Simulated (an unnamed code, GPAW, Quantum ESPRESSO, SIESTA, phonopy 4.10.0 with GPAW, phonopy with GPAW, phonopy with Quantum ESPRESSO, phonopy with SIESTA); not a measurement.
# Li3HSe (Pm-3m): modes at Γ in several programs, part 3 of 3

Is this structure of Li3HSe (Pm-3m) stable at the zone centre, and do the programs agree?

Quantum ESPRESSO 7.5; DFT LDA, scalar-relativistic, plane waves, JTH PAW pseudopotentials (first level; the others are named where they enter).

So far, highest optical zone-centre mode (no LO-TO term) (cm⁻¹): step 5 (from forces to phonons, Quantum ESPRESSO LDA (own cell)) 568; step 8 (from forces to phonons, GPAW LDA (own cell)) 567; step 11 (from forces to phonons, SIESTA LDA TZP) 598.

### Step 14. Force constants by phonopy, GPAW LDA szp(dzp)

Level of this step: DFT LDA, scalar-relativistic, numerical atomic orbitals (szp(dzp)), GPAW PAW setups (phonopy 4.10.0 with GPAW).

File phonons.py:

```python
import numpy as np
import phonopy

ph = phonopy.load('phonopy_disp.yaml', produce_fc=False, is_nac=False)
f = np.load('forces.npy')
ph.forces = f - f.mean(axis=1, keepdims=True)
ph.produce_force_constants()
ph.symmetrize_force_constants()
ph.run_qpoints([[0, 0, 0]])
print('THz', np.round(ph.qpoints.frequencies[0], 3))
ph.set_irreps([0, 0, 0], degeneracy_tolerance=0.05)
ph.show_irreps()
```

Command:

```bash
$ python phonons.py
```

The program printed:

```text
THz [-12.442 -12.442 -12.442  -5.497  -5.497  -5.497  -0.      0.      0.
   8.24    8.24    8.24   19.182  19.182  19.182]

-------------------------------
  Irreducible representations
-------------------------------
q-point: [0. 0. 0.]
Point group: m-3m
Point group at q-point: m-3m

Original rotation matrices:

     1         2         3         4         5         6
 --------  --------  --------  --------  --------  --------
  1  0  0  -1  0  0   0 -1  0   0  1  0  -1  0  0   1  0  0
  0  1  0   0 -1  0   1  0  0  -1  0  0   0 -1  0   0  1  0
  0  0  1   0  0 -1   0  0  1   0  0 -1   0  0  1   0  0 -1

     7         8         9        10        11        12
 --------  --------  --------  --------  --------  --------
[...]
13        14        15        16        17        18
 --------  --------  --------  --------  --------  --------
[...]
37        38        39        40        41        42
[...]
43        44        45        46        47        48
[...]
Transformation matrix:

 1.000  0.000  0.000
[...]
C2        sgd       C3        S6        C4        S4
[...]
C3        S6        C2        sgd       C3        S6
[...]
C4        S4        C3        S6        C4        S4
[...]
C3        S6        C2        sgd       C3        S6
 --------  --------  --------  --------  --------  --------
[...]
C2        sgd       C3        S6        C4        S4
 --------  --------  --------  --------  --------  --------
[...]
0  0 -1   0  0  1   0  0 -1   0  0  1   0  0 -1   0  0  1
  0 -1  0   0  1  0  -1  0  0   1  0  0   0  1  0   0 -1  0

Character table:

  1 ( -12.442): T1u
    ( 3,   0.0) ( 3, 180.0) ( 1,   0.0) ( 1, 180.0) ( 1, 180.0) ( 1,   0.0)
    ( 1,   0.0) ( 1, 180.0) ( 1, 180.0) ( 1,   0.0) ( 1, 180.0) ( 1,   0.0)
    ( 1, 180.0) ( 1,   0.0) ( 1, 180.0) ( 1,   0.0) ( 0,   0.0) ( 0,   0.0)
[...]
4 (  -5.497): T2u
[...]
7 (  -0.000): T1u
[...]
10 (   8.240): T1u
[...]
13 (  19.182): T1u
[...]
( 0,   0.0) ( 0,   0.0) ( 1, 180.0) ( 1,   0.0) ( 0,   0.0) ( 0,   0.0)
    ( 1, 180.0) ( 1,   0.0) ( 0,   0.0) ( 0,   0.0) ( 1,   0.0) ( 1, 180.0)
```

Worked out from the results:

```yaml
highest_optical_zone_centre_mode_no_lo_to_term: 639.9 cm⁻¹
lowest_optical_zone_centre_mode: -415.0 cm⁻¹
```

No LO-TO term; unit eigenvectors of the mass-weighted matrix. Modes at Γ, with each element's share of the kinetic energy (negative means imaginary):

| mode | frequency (cm⁻¹) | symmetry | H % | Se % | Li % |
| --- | --- | --- | --- | --- | --- |
| 1 | -415.0 | T1u | 57 | 3 | 40 |
| 2 | -415.0 | T1u | 57 | 3 | 40 |
| 3 | -415.0 | T1u | 57 | 3 | 40 |
| 4 | -183.4 | T2u | 0 | 0 | 100 |
| 5 | -183.4 | T2u | 0 | 0 | 100 |
| 6 | -183.4 | T2u | 0 | 0 | 100 |
| 7 | 0.0 | T1u | 1 | 78 | 21 |
| 8 | 0.0 | T1u | 1 | 78 | 21 |
| 9 | 0.0 | T1u | 1 | 78 | 21 |
| 10 | 274.9 | T1u | 41 | 12 | 46 |
| 11 | 274.9 | T1u | 41 | 12 | 46 |
| 12 | 274.9 | T1u | 41 | 12 | 46 |
| 13 | 639.9 | T1u | 0 | 6 | 93 |
| 14 | 639.9 | T1u | 0 | 6 | 93 |
| 15 | 639.9 | T1u | 0 | 6 | 93 |

The highest optical mode goes from 568 cm⁻¹ in the first level to 640 cm⁻¹ in the same cell.

### Step 15. The two compared: Quantum ESPRESSO LDA JTH PAW 50 (own cell) and GPAW LDA szp(dzp)

Worked out from the results:

```yaml
root_mean_square_difference: 51.34 cm⁻¹
largest_difference: 71.75 cm⁻¹
```

Optical modes, paired by symmetry label. Frequencies side by side, by row:

```
q (reciprocal lattice)  mode  Quantum ESPRESSO LDA JTH PAW 50 (own cell) (cm⁻¹)  GPAW LDA szp(dzp) (cm⁻¹)
                 0 0 0     1                                             -385.4                      -415
                 0 0 0     2                                             -385.4                      -415
                 0 0 0     3                                             -385.4                      -415
                 0 0 0     4                                             -142.1                    -183.4
                 0 0 0     5                                             -142.1                    -183.4
                 0 0 0     6                                             -142.1                    -183.4
                 0 0 0    10                                              221.8                     274.9
                 0 0 0    11                                              221.8                     274.9
                 0 0 0    12                                              221.8                     274.9
                 0 0 0    13                                              568.1                     639.9
                 0 0 0    14                                              568.1                     639.9
                 0 0 0    15                                              568.1                     639.9
```

The largest difference on the solved modes is 71.8 cm⁻¹, 13 % of the first level's highest frequency, on a mode that goes from 568 to 640 cm⁻¹.

### Step 16. All levels side by side

Results are set side by side.

Optical modes at the zone centre, no LO-TO term. Levels:

| level | volume (Å³/atom) | highest (cm⁻¹) | median (cm⁻¹) | lowest optical (cm⁻¹) | imaginary modes |
| --- | --- | --- | --- | --- | --- |
| Quantum ESPRESSO LDA JTH PAW 50 (own cell) | 20.6 | 568.1 | 39.8 | -385.4 | 6 |
| GPAW LDA 650 (own cell) | 20.81 | 567 | 39.7 | -383.4 | 6 |
| SIESTA LDA TZP | 20.6 | 598.1 | 57.4 | -356.7 | 6 |
| GPAW LDA szp(dzp) | 20.6 | 639.9 | 45.8 | -415 | 6 |

The highest mode spans 567.0 to 639.9 cm⁻¹ over the rows.

### Step 17. What came out

| Quantity | Value |
| --- | --- |
| space group after relaxation | Pm-3m |
| highest and lowest optical mode, Quantum ESPRESSO LDA JTH PAW 50 (own cell) | 568 and -385 cm⁻¹ |
| highest and lowest optical mode, GPAW LDA 650 (own cell) | 567 and -383 cm⁻¹ |
| highest and lowest optical mode, SIESTA LDA TZP | 598 and -357 cm⁻¹ |
| highest and lowest optical mode, GPAW LDA szp(dzp) | 640 and -415 cm⁻¹ |
| highest optical zone-centre mode (no LO-TO term) (first level) | 568.1 cm⁻¹ |

What this shows: With Quantum ESPRESSO LDA the optical modes of Li3HSe at the zone centre run from 385i to 568 cm⁻¹, so the structure is a saddle point at this level. Without the LO-TO term the highest polar mode is the transverse one. In the first level's cell, SIESTA LDA TZP misses Quantum ESPRESSO LDA JTH PAW 50 by 4.5 %, and GPAW LDA szp(dzp), the farthest, misses it by 9.0 % of its highest frequency (root mean square). Each in its own relaxed cell, GPAW LDA 650 misses Quantum ESPRESSO LDA JTH PAW 50 by 0.21 % of its highest frequency (root mean square). Of the further levels GPAW LDA 650 (own cell) and SIESTA LDA TZP stand closest, 4.5 % apart by the same measure. Imaginary modes count as negative numbers here; near zero a small change of the force constants moves a frequency far, so these shares overstate differences in soft modes and another measure could rank the levels otherwise. The forces of GPAW LDA szp(dzp) don't sum to zero, a ripple of the grid, which takes part in the differences above. Where modes are paired by rank, a crossing of modes can hide larger changes than these shares show. Every level has imaginary modes at the zone centre, so this structure is a saddle point. No LO-TO term was added to the displaced-cell results, so polar modes near Γ lack their splitting. These are harmonic frequencies at zero temperature: anharmonic shifts and linewidths and thermal expansion are left out. The unnamed code's run uses PAW files made for PBE under another functional. The structure is a hypothetical one, built on a prototype.

Measured cost of this study's runs, whether or not they are used above (LDA, Li3HSe, 5 atoms), on shared hosts:

| program | run | k-mesh | cutoff | basis | supercell | hardware | wall time |
| --- | --- | --- | --- | --- | --- | --- | --- |
| unnamed code | SCF | 4×4×4 | 420 eV | – | – | 4 threads of Arm Neoverse V2 | 1 s |

[Host names and launcher messages were left out of these logs when they were recorded.]

[Logs are printed without paths, hosts, clocks, repeated set-up lines and the standing remarks that a program may print on its own settings, such as how far it seeks lower states.]

[Hosts, paths, dates, database ids (printed as entryN), source tags and the programs' standing remarks are cut or masked in the printed files.]
